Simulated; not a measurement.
# Al4Cr: valence-band photoemission

What would valence photoemission of Al4Cr look like, and what sets its shape?

Main program and level: unnamed code; DFT, LDA, plane-wave PAW, default files, scalar-relativistic, in the first sound run; inputs show where later runs differ.

### Step 1. Starting point

It takes space group Cm (No. 8, monoclinic). Conventional cell: a = 5.157 Å, b = 17.413 Å, c = 5.111 Å, α = 90.00°, β = 100.36°, γ = 90.00°. Nearest to Cr lie 10 Al at 2.47 to 2.79 Å. Nearest to Cr lie 11 Al at 2.47 to 2.80 Å. Nearest to Al lie 8 Al at 2.58 to 2.81 Å and 2 Cr at 2.62 to 2.80 Å. Nearest to Al lie 8 Al at 2.62 to 2.90 Å and 2 Cr at 2.63 to 2.76 Å. Nearest to Al lie 2 Cr at 2.47 Å and 6 Al at 2.66 to 2.80 Å. Nearest to Al lie 3 Cr at 2.59 to 2.74 Å and 5 Al at 2.65 to 2.81 Å. Farther neighbours are not listed.

### Step 2. The base run

First the ground state, then the DOS by atom and shell, which the cross sections turn into spectra. The DOS is taken on a denser mesh than the density.

Contents of input.yaml:

```yaml
crystal:
  lattice:
    - [2.5787, -8.7065, 0.0]
    - [2.5787, 8.7065, 0.0]
    - [-0.91881, 0.0, 5.02743]
  atoms:
    - { symbol: Cr, position: [0.7728, 0.7728, 0.1495], spin: 3.0 }
    - { symbol: Cr, position: [0.28855, 0.56205, 0.8089], spin: 3.0 }
    - { symbol: Cr, position: [0.56205, 0.28855, 0.8089], spin: 3.0 }
    - { symbol: Al, position: [0.9929, 0.4853, 0.076] }
    - { symbol: Al, position: [0.4853, 0.9929, 0.076] }
    - { symbol: Al, position: [0.8379, 0.3051, 0.5621] }
    - { symbol: Al, position: [0.3051, 0.8379, 0.5621] }
    - { symbol: Al, position: [0.0236, 0.1766, 0.4558] }
    - { symbol: Al, position: [0.1766, 0.0236, 0.4558] }
    - { symbol: Al, position: [0.4526, 0.698, 0.3243] }
    - { symbol: Al, position: [0.698, 0.4526, 0.3243] }
    - { symbol: Al, position: [0.8149, 0.0515, 0.9229] }
    - { symbol: Al, position: [0.0515, 0.8149, 0.9229] }
    - { symbol: Al, position: [0.6177, 0.6177, 0.6353] }
    - { symbol: Al, position: [0.2655, 0.2655, 0.9952] }
magnetization:
  spin_polarized: true
kpoints:
  mp_grid: { grid: [6, 6, 6] }
  band_path:
    path:
      - [[0.0, 0.0, 0.0], [-0.5, 0.5, 0.0], [-0.5, 0.5, -0.5], [0.0, 0.0, -0.5], [0.0, 0.0, 0.0]]
      - [[0.0, 0.5, -0.5], [0.0, 0.0, 0.0], [0.0, 0.5, 0.0]]
    npoints: 10
scf:
  occupations: { method: fermi_dirac, width: 0.05 }
  n_extra_bands: 34
hamiltonian:
  xc: lda
  pseudopotentials: { kind: paw }
output:
  forces: true
  stress: true
  dos:
    projected: true
    de: 0.05
    e_range: [-36, 12]
    nscf_kmesh: { grid: [10, 10, 10] }
  fatbands: true
  write_density: true
  write_potential: true
  elf: true
  volumetric_format: npy
```

Run with:

```console
> dft run input.yaml --threads 4 --pin off --max-ram 8192MiB --backend cpu --events-out ev --progress --plain --runs-dir out
```

Numbers of over 12 decimals in the logs are rounded to 6 here.

Log:

```text
scf.n_extra_bands = 34 over 39 filled bands (N_el = 78.0): the run solves 73 bands
Engine: dft, aarch64-unknown-linux-gnu
Pseudopotentials: kind: paw
Pseudopotential: Cr, paw, valence charge 14, recommended cutoff 420 eV (normal), Cr.paw
Pseudopotential: Al, paw, valence charge 3, recommended cutoff 420 eV (normal), Al.paw
Functional definition: SPW92
  exchange = slater_x
  correlation = pw_c
Crystal: 15 atoms, lattice volume = 225.746 Å³
Basis set: ecut = 420 eV, 4407 PW (Γ)
Bands: 73, of which v1, the nominal top of the filled ones, is band 39 counted from 1 (38 counted from 0)
Symmetry: 2 space group operations
Space group: Cm (ITA 8), of the structure as read, at distance tolerance 6.1e-5 Å
Magnetic group: BNS 8.32 (UNI 39), of the structure as read, at distance tolerance 6.1e-5 Å
k-points: 68 of 216 (time reversal used)
Non-local potential: Cr, projectors of the file, l = 0: 3, l = 1: 2, l = 2: 3, l = 3: 1
Non-local potential: Al, projectors of the file, l = 0: 2, l = 1: 2, l = 2: 1
PAW form: soft (Blöchl's): semilocal exchange-correlation on the pseudo side does not see the compensation charge
PAW frozen core: Cr, regenerated for the run's functional, and the local potential with it (the file was generated under x = pbe(κ = 0.804, μ = 0.219515), c = pbe(β = 0.066725))
PAW frozen core: Al, regenerated for the run's functional, and the local potential with it (the file was generated under x = pbe(κ = 0.804, μ = 0.219515), c = pbe(β = 0.066725))
PAW one-centre angular grid: Cr, 590 points (default); XC on 64 Gauss nodes
PAW one-centre angular grid: Al, 110 points (default); XC on 64 Gauss nodes
Initial density: superposition of atomic densities (chi_scale 0.1, normalization cell)
Starting moments: Σ|m| = 9 μB on 3 of 15 sites
Initial wavefunctions: pseudopotential atomic-orbital guess
Functional: x = slater, c = lda
SCF iter   1: F=—  HF=-16136.066194 eV  |F-HF|=—  |Δ(HF+E_count)|=         —  Δρ=1.32e-1 (↑1.32e-1 ↓4.32e-2)  dr2=2.52e1  dr2_m=1.41e1  M=0.787 μB ∫|m|=1.357 μB  β_m=0.30  ethr=3.10e-3  ⟨swp⟩=6.4  Hψ=48789  notcnv=0  defer=1377
Mixer restart at iter 1: flushing history
preconditioner: auto → Kerker (q_TF=auto, 2.285 Å⁻¹)  [metal: Δε(μ)=0.003 eV  Ē_g=8.187 eV  σ=0.050 eV  W_gap=0.01  n_scr=44 (ndim 8)  ℏωp=18.2 eV  f_vac=0.000  D(μ)=4.85/eV (n_scr^D=34)]
spin=Collinear: Kerker preconditioning applied to the charge; magnetization (m = ρ↑ − ρ↓) channel mixes plain (no charge-response kernel on spin).
SCF iter   2: F=—  HF=-16128.530392 eV  |F-HF|=—  |Δ(HF+E_count)|=    7.54e0  Δρ=7.10e-2 (↑7.10e-2 ↓4.81e-2)  dr2=3.94e0  dr2_m=6.79e0  M=0.782 μB ∫|m|=1.324 μB  β_m=0.47  ethr=3.10e-3  ⟨swp⟩=3.0  Hψ=19038  notcnv=0  defer=3188
SCF iter   3: F=—  HF=-16125.963567 eV  |F-HF|=—  |Δ(HF+E_count)|=    2.57e0  Δρ=2.29e-2 (↑2.29e-2 ↓2.25e-2)  dr2=9.37e-1  dr2_m=9.43e-1  M=0.675 μB ∫|m|=1.163 μB  β_m=0.61  ethr=3.10e-3  ⟨swp⟩=2.1  Hψ=13008  notcnv=0  defer=3174
SCF iter   4: F=—  HF=-16125.658812 eV  |F-HF|=—  |Δ(HF+E_count)|=   3.05e-1  Δρ=5.40e-3 (↑2.12e-3 ↓5.40e-3)  dr2=2.73e-1  dr2_m=1.38e-2  M=0.449 μB ∫|m|=0.740 μB  β_m=0.80  ethr=1.20e-3  ⟨swp⟩=3.0  Hψ=14766  notcnv=0  defer=3168
SCF iter   5: F=—  HF=-16125.567341 eV  |F-HF|=—  |Δ(HF+E_count)|=   9.15e-2  Δρ=3.14e-3 (↑2.84e-3 ↓3.14e-3)  dr2=9.74e-2  dr2_m=1.31e-3  M=0.261 μB ∫|m|=0.389 μB  β_m=0.90  ethr=3.49e-4  ⟨swp⟩=2.4  Hψ=14424  notcnv=0  defer=3156
SCF iter   6: F=—  HF=-16125.602551 eV  |F-HF|=—  |Δ(HF+E_count)|=   3.52e-2  Δρ=2.40e-3 (↑2.40e-3 ↓9.25e-4)  dr2=3.13e-2  dr2_m=1.39e-3  M=0.267 μB ∫|m|=0.398 μB  β_m=0.91  ethr=1.25e-4  ⟨swp⟩=2.2  Hψ=12607  notcnv=0  defer=3116
SCF iter   7: F=—  HF=-16125.605588 eV  |F-HF|=—  |Δ(HF+E_count)|=   3.04e-3  Δρ=1.12e-3 (↑1.12e-3 ↓7.03e-4)  dr2=3.63e-3  dr2_m=1.21e-3  M=0.263 μB ∫|m|=0.389 μB  β_m=0.84  ethr=4.01e-5  ⟨swp⟩=2.0  Hψ=12633  notcnv=0  defer=3111
SCF iter   8: F=—  HF=-16125.605491 eV  |F-HF|=—  |Δ(HF+E_count)|=   9.73e-5  Δρ=7.53e-4 (↑5.18e-4 ↓7.53e-4)  dr2=3.35e-4  dr2_m=7.86e-4  M=0.236 μB ∫|m|=0.347 μB  β_m=0.92  ethr=4.65e-6  ⟨swp⟩=2.0  Hψ=15257  notcnv=0  defer=3108
SCF iter   9: F=—  HF=-16125.605535 eV  |F-HF|=—  |Δ(HF+E_count)|=   4.36e-5  Δρ=4.03e-4 (↑4.03e-4 ↓3.39e-4)  dr2=2.28e-5  dr2_m=2.81e-4  M=0.170 μB ∫|m|=0.248 μB  β_m=0.96  ethr=4.30e-7  ⟨swp⟩=2.3  Hψ=14573  notcnv=0  defer=3108
SCF iter  10: F=—  HF=-16125.605538 eV  |F-HF|=—  |Δ(HF+E_count)|=   2.88e-6  Δρ=3.34e-4 (↑6.39e-5 ↓3.34e-4)  dr2=4.34e-4  dr2_m=4.74e-5  M=0.091 μB ∫|m|=0.131 μB  β_m=0.96  ethr=2.93e-8  ⟨swp⟩=2.5  Hψ=16083  notcnv=0  defer=3108
SCF iter  11: F=—  HF=-16125.605558 eV  |F-HF|=—  |Δ(HF+E_count)|=   2.01e-5  Δρ=7.39e-5 (↑7.03e-5 ↓7.39e-5)  dr2=6.43e-5  dr2_m=1.30e-6  M=0.031 μB ∫|m|=0.045 μB  β_m=0.92  ethr=2.93e-8  ⟨swp⟩=2.3  Hψ=15463  notcnv=0  defer=3108
SCF iter  12: F=—  HF=-16125.605550 eV  |F-HF|=—  |Δ(HF+E_count)|=   7.59e-6  Δρ=3.59e-5 (↑3.59e-5 ↓3.36e-5)  dr2=1.23e-5  dr2_m=5.22e-7  M=0.023 μB ∫|m|=0.033 μB  β_m=0.96  ethr=2.93e-8  ⟨swp⟩=2.1  Hψ=14772  notcnv=0  defer=3108
SCF iter  13: F=—  HF=-16125.605553 eV  |F-HF|=—  |Δ(HF+E_count)|=   2.51e-6  Δρ=3.94e-5 (↑3.94e-5 ↓2.05e-5)  dr2=4.17e-6  dr2_m=1.36e-6  M=0.018 μB ∫|m|=0.026 μB  β_m=0.98  ethr=1.57e-8  ⟨swp⟩=1.6  Hψ=10142  notcnv=0  defer=3108
SCF iter  14: F=—  HF=-16125.605553 eV  |F-HF|=—  |Δ(HF+E_count)|=   3.42e-7  Δρ=7.35e-6 (↑7.35e-6 ↓5.82e-6)  dr2=3.48e-7  dr2_m=3.70e-8  M=0.005 μB ∫|m|=0.007 μB  β_m=0.99  ethr=5.35e-9  ⟨swp⟩=2.4  Hψ=14993  notcnv=0  defer=3108
SCF iter  15: F=—  HF=-16125.605553 eV  |F-HF|=—  |Δ(HF+E_count)|=   3.37e-8  Δρ=5.19e-6 (↑5.19e-6 ↓4.57e-6)  dr2=4.24e-8  dr2_m=4.30e-8  M=0.003 μB ∫|m|=0.004 μB  β_m=0.99  ethr=4.46e-10  ⟨swp⟩=2.2  Hψ=11974  notcnv=0  defer=3108
SCF iter  16: F=—  HF=-16125.605553 eV  |F-HF|=—  |Δ(HF+E_count)|=   8.78e-9  Δρ=6.14e-7 (↑5.23e-7 ↓6.14e-7)  dr2=4.42e-9  dr2_m=3.10e-11  M=0.000 μB ∫|m|=0.000 μB  β_m=1.00  ethr=5.43e-11  ⟨swp⟩=2.1  Hψ=15362  notcnv=0  defer=3108
SCF iter  17: F=-16125.605553 eV  HF=-16125.605553 eV  |F-HF|=6.09e-10  |Δ(HF+E_count)|=  3.64e-11  Δρ=2.18e-7 (↑1.93e-7 ↓2.18e-7)  dr2=6.11e-10  dr2_m=1.39e-12  M=0.000 μB ∫|m|=0.000 μB  ethr=5.67e-12  ⟨swp⟩=13.4  Hψ=68010  notcnv=0
SCF 1 converged in 17 iterations: F = -16125.605553 eV  dr2 = 6.11e-10
  greatest PAW one-centre occupation: 1.000 electrons in one spin orbital (limit 2), on the Cr atom at site 0 (counted from 0), in its partial waves of l = 0
WARN: the starting moments were not kept: the SCF closed with an absolute magnetisation of 1.2e-4 μB, where they sum to 9 μB in size (3 sites). That is at most 0.1 of that sum. Measured as dr2_m measures the in/out step, that magnetisation stands 3.6e-9 eV from none, at or under the dr2_threshold of 1.0e-7 eV: it is no larger than a step whose dr2_m would equal this threshold. The system may hold no moment; this SCF  [...]
NSCF: frozen V_eff on 62 k-points
NSCF: frozen V_eff on 282 k-points
SCF converged after 17 iterations
Magnetization: 0.0001 μB (39.0000 up, 39.0000 down)
Absolute magnetization: 0.0001 μB (∫|ρ↑−ρ↓|, with the PAW one-centre terms)
Spin contamination: 0.0000 ħ² per cell (⟨S²⟩ above its minimum at these occupations)
Per-site moments (μB) at R_I (Å): [(1.2173219712304599e-5, 1.020823), (3.861367875047403e-5, 1.017288), (3.8613678750506034e-5, 1.017288), (-5.537146312094518e-7, 1.065114), (-5.537146310883497e-7, 1.065114), (-6.845366037983211e-7, 1.081736), (-6.845366038844991e-7, 1.081736), (-8.920600915694052e-7, 1.017288), (-8.920600915750674e-7, 1.017288), (-5.339809255157045e-7, 1.069937), (-5.339809253961554e-7, 1.069937), (-5.964931524675966e-7, 1.060806), (-5.964931525276115e-7, 1.060806), (-3.5928177017426256e-7, 1.074877), (-4.421086726582017e-7, 1.069743)]
Free energy (F): -16125.605553 eV
Harris-Foulkes:  -16125.605553 eV  (|F-HF|=6.09e-10)
Internal energy: -16125.541687 eV  (E = F + TS)
E sigma→0 (E₀):  -16125.573620 eV
Entropy (-TS):   -0.063866 eV (-4.258 meV/atom)
Fermi energy:    9.298950 eV
--- Per-component energies (eV) ---
  E_band       = -632.986620
  E_kinetic    = 1316.016886
  E_local      = -6920.626013  (includes V_loc(G=0)·N_el)
  E_nonlocal   = 384.751915
  E_hartree    = 3125.775130
  E_xc         = -891.666928
  E_vxc        = -889.666749  (∫ρ·V_xc dr)
  E_paw        = -8746.627639  (= ΣΔE_a)
  E_vpaw       = -775.015149  (= ΣTr[D̂ρ^β])
  E_aug_tail   = 0.000992  (compensation charges beyond the density's cutoff)
  E_ewald      = -4394.930003
  E_core_change = 1.763973  (= ΣΔE_core)
  E_smearing   = -0.063866  (= −TS)
  E_closure    = -0.000000  (closes the sum)
  Σ components = -16125.605553   (vs F -16125.605553, Δ=0.00e0)
--- Forces (eV/Å), atoms counted from 1 ---
  atom   1  Cr     0.14867215     0.00000000     0.14151717
  atom   2  Cr    -0.09544504     0.07295624    -0.08289804
  atom   3  Cr    -0.09544504    -0.07295624    -0.08289804
  atom   4  Al    -0.00072348     0.11274041    -0.30041058
  atom   5  Al    -0.00072348    -0.11274041    -0.30041058
  atom   6  Al     0.07280660     0.08392848     0.25086167
  atom   7  Al     0.07280660    -0.08392848     0.25086167
  atom   8  Al     0.03613920    -0.04472314     0.05963647
  atom   9  Al     0.03613920     0.04472314     0.05963647
  atom  10  Al    -0.00640394    -0.18096505    -0.07460991
  atom  11  Al    -0.00640394     0.18096505    -0.07460991
  atom  12  Al    -0.11488228    -0.25979624     0.02084930
  atom  13  Al    -0.11488228     0.25979624     0.02084930
  atom  14  Al    -0.06158211     0.00000000     0.14222032
  atom  15  Al     0.12993171    -0.00000000    -0.03059777
  max |Σ_I F_I| component: 3.87e-6 eV/Å
--- Stress (GPa, compression-positive) ---
       -6.167254       0.000000       0.005250
        0.000000      -6.202174      -0.000000
        0.005250      -0.000000      -5.992871
  P = ⅓ Tr σ = -6.1208 GPa (-61.208 kbar)
--- Band table (eV; the first three rows and the last of 136) ---
  k-point 0 ↑: bands = [... 35 lower, 8.5016, 8.5341, 8.6933, 8.9990, 9.0515, 9.6487, 9.9840, 10.2637, ... 30 higher]
  k-point 1 ↑: bands = [... 35 lower, 8.4375, 8.5178, 8.7878, 8.9047, 9.1391, 9.6779, 10.1171, 10.1693, ... 30 higher]
  k-point 2 ↑: bands = [... 35 lower, 8.4899, 8.7128, 8.8635, 9.2471, 9.3102, 9.8657, 10.1423, 10.3040, ... 30 higher]
  k-point 67 ↓: bands = [... 35 lower, 8.7677, 8.9268, 9.2975, 9.3097, 9.6207, 10.0424, 10.1265, 10.4841, ... 30 higher]
```

Wall time 6 min (4 threads of Arm Neoverse V2, shared host); peak memory 3.8 GiB; 24 min of CPU time.

This step gave:

| Item | Value |
| --- | --- |
| free energy | -16125.6056 eV |
| energy at zero smearing | -16125.5736 eV |
| smearing term TS | 0.06387 eV |
| Fermi energy | 9.299 eV |
| symmetry operations | 2 |
| pressure | -6.121 GPa |
| zero of energy | Fermi level |
| share of occupied states in no projected shell | 0.0108 of the occupied states in the window |
| DOS at the Fermi level | 8.200 states/eV/cell |

Electronic bands along the path, in eV, zero at the Fermi level; # counts the bands kept:

| point | up #25 | up #26 | up #27 | up #28 | down #25 | down #26 | down #27 | down #28 |
| --- | --- | --- | --- | --- | --- | --- | --- | --- |
| Γ | -0.76 | -0.60 | -0.29 | -0.24 | -0.76 | -0.60 | -0.29 | -0.24 |
| halfway | -0.68 | -0.58 | -0.32 | -0.24 | -0.68 | -0.58 | -0.32 | -0.24 |
| Y | -0.61 | -0.55 | -0.49 | -0.30 | -0.61 | -0.55 | -0.49 | -0.30 |
| halfway | -0.63 | -0.26 | -0.25 | 0.09 | -0.63 | -0.26 | -0.25 | 0.09 |
| M | -0.37 | 0.00 | 0.01 | 0.33 | -0.37 | 0.00 | 0.01 | 0.33 |
| halfway | -0.35 | -0.03 | 0.00 | 0.25 | -0.35 | -0.03 | 0.00 | 0.25 |
| A | -0.36 | -0.08 | 0.00 | 0.17 | -0.36 | -0.08 | 0.00 | 0.17 |
| halfway | -0.80 | -0.56 | -0.22 | -0.08 | -0.80 | -0.56 | -0.22 | -0.08 |
| Γ | -0.76 | -0.60 | -0.29 | -0.24 | -0.76 | -0.60 | -0.29 | -0.24 |
| jump to L2 | -0.09 | -0.04 | 0.05 | 0.57 | -0.09 | -0.04 | 0.05 | 0.57 |
| halfway | -0.38 | -0.31 | -0.13 | 0.26 | -0.38 | -0.31 | -0.13 | 0.26 |
| Γ | -0.76 | -0.60 | -0.29 | -0.24 | -0.76 | -0.60 | -0.29 | -0.24 |
| halfway | -0.53 | -0.46 | -0.30 | -0.08 | -0.53 | -0.46 | -0.30 | -0.08 |
| V2 | -0.57 | -0.27 | -0.05 | 0.57 | -0.57 | -0.27 | -0.05 | 0.57 |

Of the projections kept (Cr s, Cr d, Al s, Al p, not projected), the largest for each band there; the rest of the weight can lie on other orbitals:

| point | up #25 | up #26 | up #27 | up #28 | down #25 | down #26 | down #27 | down #28 |
| --- | --- | --- | --- | --- | --- | --- | --- | --- |
| Γ | Cr d 0.60 | Cr d 0.57 | Cr d 0.74 | Cr d 0.72 | Cr d 0.60 | Cr d 0.57 | Cr d 0.74 | Cr d 0.72 |
| Y | Al p 0.65 | Cr d 0.61 | Cr d 0.61 | Cr d 0.71 | Al p 0.65 | Cr d 0.61 | Cr d 0.61 | Cr d 0.71 |
| M | Cr d 0.71 | Cr d 0.84 | Cr d 0.67 | Cr d 0.69 | Cr d 0.71 | Cr d 0.84 | Cr d 0.67 | Cr d 0.69 |
| A | Cr d 0.80 | Cr d 0.61 | Cr d 0.80 | Cr d 0.71 | Cr d 0.80 | Cr d 0.61 | Cr d 0.80 | Cr d 0.71 |
| Γ | Cr d 0.60 | Cr d 0.57 | Cr d 0.74 | Cr d 0.72 | Cr d 0.60 | Cr d 0.57 | Cr d 0.74 | Cr d 0.72 |
| L2 | Cr d 0.87 | Cr d 0.89 | Cr d 0.80 | Cr d 0.68 | Cr d 0.87 | Cr d 0.89 | Cr d 0.80 | Cr d 0.68 |

The DOS has structure finer than the step of the table below, so its rows give means over 0.5 eV, whole bins alone (the curve runs from -12.0 to 7.83 eV). Peaks (eV: height): total -0.68: 16.7, -0.07: 12.4, 1.02: 9.64, 2.42: 10.7; Al 3p -1.27: 5.12, -0.68: 4.93, 2.92: 4.14, 5.53: 4.59; Cr 3d -0.57: 10.6, -0.07: 9.17, 1.02: 5.70; Al 3s -3.88: 1.58, 2.42: 2.67; Cr 4s -10.18: 0.186, 2.42: 0.478, 5.62: 0.445, 7.12: 0.384.

* holds the states left over by the projection beside any projected weight of its own. The DOS by E, zero at the Fermi level; means over each step; values in states/eV/cell:

| E (eV) | total | Al 3p | Cr 3d | Al 3s | Cr 4s | Cr 4p* |
| --- | --- | --- | --- | --- | --- | --- |
| -11.0 | 0 | 0 | 0 | 0 | 0 | 0 |
| -10.5 | 0.296 | 0.0436 | 1.6e-4 | 0.187 | 0.0641 | 5.4e-4 |
| -10.0 | 1.10 | 0.337 | 0.00180 | 0.592 | 0.165 | 0.00330 |
| -9.5 | 1.59 | 0.677 | 0.00619 | 0.723 | 0.175 | 0.00711 |
| -9.0 | 2.02 | 1.00 | 0.0142 | 0.834 | 0.160 | 0.0122 |
| -8.5 | 2.28 | 1.23 | 0.0272 | 0.872 | 0.132 | 0.0168 |
| -8.0 | 2.50 | 1.43 | 0.0465 | 0.886 | 0.121 | 0.0202 |
| -7.5 | 2.94 | 1.72 | 0.0795 | 1.00 | 0.115 | 0.0259 |
| -7.0 | 3.07 | 1.81 | 0.111 | 1.02 | 0.103 | 0.0287 |
| -6.5 | 3.42 | 2.01 | 0.155 | 1.13 | 0.0973 | 0.0345 |
| -6.0 | 3.78 | 2.20 | 0.223 | 1.23 | 0.0905 | 0.0403 |
| -5.5 | 3.94 | 2.28 | 0.318 | 1.22 | 0.0806 | 0.0418 |
| -5.0 | 4.24 | 2.46 | 0.427 | 1.22 | 0.0935 | 0.0446 |
| -4.5 | 4.40 | 2.49 | 0.517 | 1.23 | 0.1000 | 0.0503 |
| -4.0 | 4.94 | 2.67 | 0.731 | 1.37 | 0.104 | 0.0612 |
| -3.5 | 5.32 | 3.00 | 0.929 | 1.20 | 0.115 | 0.0660 |
| -3.0 | 5.73 | 3.38 | 1.14 | 1.03 | 0.107 | 0.0762 |
| -2.5 | 6.40 | 3.56 | 1.66 | 0.985 | 0.107 | 0.0937 |
| -2.0 | 7.75 | 3.92 | 2.60 | 1.00 | 0.0988 | 0.128 |
| -1.5 | 11.3 | 4.75 | 5.33 | 0.968 | 0.0944 | 0.197 |
| -1.0 | 12.9 | 4.36 | 7.46 | 0.775 | 0.0786 | 0.227 |
| -0.5 | 13.0 | 3.57 | 8.56 | 0.520 | 0.0720 | 0.247 |
| 0.0 | 7.08 | 1.54 | 5.05 | 0.301 | 0.0285 | 0.164 |
| 0.5 | 4.84 | 1.58 | 2.80 | 0.280 | 0.0382 | 0.138 |
| 1.0 | 8.42 | 2.60 | 4.84 | 0.658 | 0.101 | 0.235 |
| 1.5 | 8.44 | 2.80 | 3.85 | 1.24 | 0.196 | 0.354 |
| 2.0 | 7.86 | 2.72 | 2.75 | 1.64 | 0.314 | 0.438 |
| 2.5 | 9.62 | 3.61 | 2.56 | 2.36 | 0.440 | 0.645 |
| 3.0 | 8.93 | 3.74 | 1.85 | 2.25 | 0.389 | 0.701 |
| 3.5 | 7.78 | 3.63 | 1.18 | 1.89 | 0.323 | 0.744 |
| 4.0 | 7.31 | 3.67 | 0.885 | 1.66 | 0.294 | 0.795 |
| 4.5 | 7.35 | 3.96 | 0.698 | 1.48 | 0.308 | 0.906 |
| 5.0 | 7.12 | 3.90 | 0.558 | 1.32 | 0.332 | 1.00 |
| 5.5 | 7.97 | 4.31 | 0.504 | 1.42 | 0.408 | 1.33 |
| 6.0 | 7.51 | 4.04 | 0.353 | 1.26 | 0.369 | 1.50 |
| 6.5 | 6.82 | 3.55 | 0.265 | 1.00 | 0.336 | 1.66 |
| 7.0 | 7.21 | 3.59 | 0.246 | 0.934 | 0.364 | 2.07 |
| 7.5 | 7.67 | 3.70 | 0.209 | 0.959 | 0.368 | 2.43 |

This run's widths, added to any smearing of the DOS itself: Gaussian 0.15 eV, Lorentzian 0.05 eV plus 0.03 an eV of depth. Intensity against binding energy, zero at the Fermi level; values in % of the maximum within 13 eV:

| binding energy (eV) | 21.2 eV | 150 eV | 900 eV | 1486.7 eV | 8047.8 eV |
| --- | --- | --- | --- | --- | --- |
| -1.0 | 0.633 | 0.644 | 0.732 | 0.809 | 1.08 |
| -0.5 | 1.44 | 1.45 | 1.55 | 1.64 | 1.80 |
| 0.0 | 42.3 | 41.9 | 41.0 | 40.4 | 28.0 |
| 0.5 | 85.9 | 85.7 | 84.9 | 84.2 | 60.6 |
| 1.0 | 75.0 | 75.5 | 78.5 | 81.0 | 75.4 |
| 1.5 | 56.0 | 57.3 | 64.1 | 69.8 | 84.7 |
| 2.0 | 29.5 | 31.1 | 40.7 | 48.7 | 83.2 |
| 2.5 | 19.4 | 21.0 | 30.8 | 39.2 | 78.2 |
| 3.0 | 14.2 | 15.8 | 26.4 | 35.5 | 79.7 |
| 3.5 | 11.7 | 13.3 | 25.0 | 35.4 | 88.0 |
| 4.0 | 9.92 | 11.5 | 24.7 | 36.5 | 98.0 |
| 4.5 | 7.66 | 9.15 | 21.4 | 32.4 | 89.9 |
| 5.0 | 6.51 | 7.96 | 19.9 | 30.6 | 86.7 |
| 5.5 | 5.29 | 6.68 | 18.4 | 29.0 | 84.5 |
| 6.0 | 4.30 | 5.66 | 17.4 | 28.0 | 84.4 |
| 6.5 | 3.49 | 4.75 | 15.7 | 25.7 | 79.0 |
| 7.0 | 2.85 | 4.00 | 14.0 | 23.1 | 72.5 |
| 7.5 | 2.44 | 3.53 | 13.3 | 22.1 | 70.7 |
| 8.0 | 1.93 | 2.87 | 11.6 | 19.6 | 64.4 |
| 8.5 | 1.63 | 2.48 | 10.9 | 18.7 | 62.9 |
| 9.0 | 1.36 | 2.09 | 9.97 | 17.4 | 60.6 |
| 9.5 | 1.07 | 1.63 | 8.44 | 15.0 | 54.1 |
| 10.0 | 0.759 | 1.13 | 6.42 | 11.6 | 43.3 |
| 10.5 | 0.333 | 0.478 | 2.73 | 4.97 | 18.9 |
| 11.0 | 0.121 | 0.166 | 0.744 | 1.30 | 4.68 |
| 11.5 | - | 0.105 | 0.409 | 0.700 | 2.41 |

(Continued in part 2 of 4.)

[Logs are printed without paths, hosts, clocks, repeated set-up lines and the standing remarks that a program may print on its own settings, such as how far it seeks lower states.]

[Hosts, paths, dates, database ids (printed as entryN), source tags and the programs' standing remarks are cut or masked in the printed files.]

[Maps of the electrostatic potential energy from the program leave out the sawtooth potential of an applied field or a dipole correction, so their vacuum need not be flat; work functions include it.]

[Peak lists hold at most the 14 tallest peaks of each spectrum; further lines can be left out.]
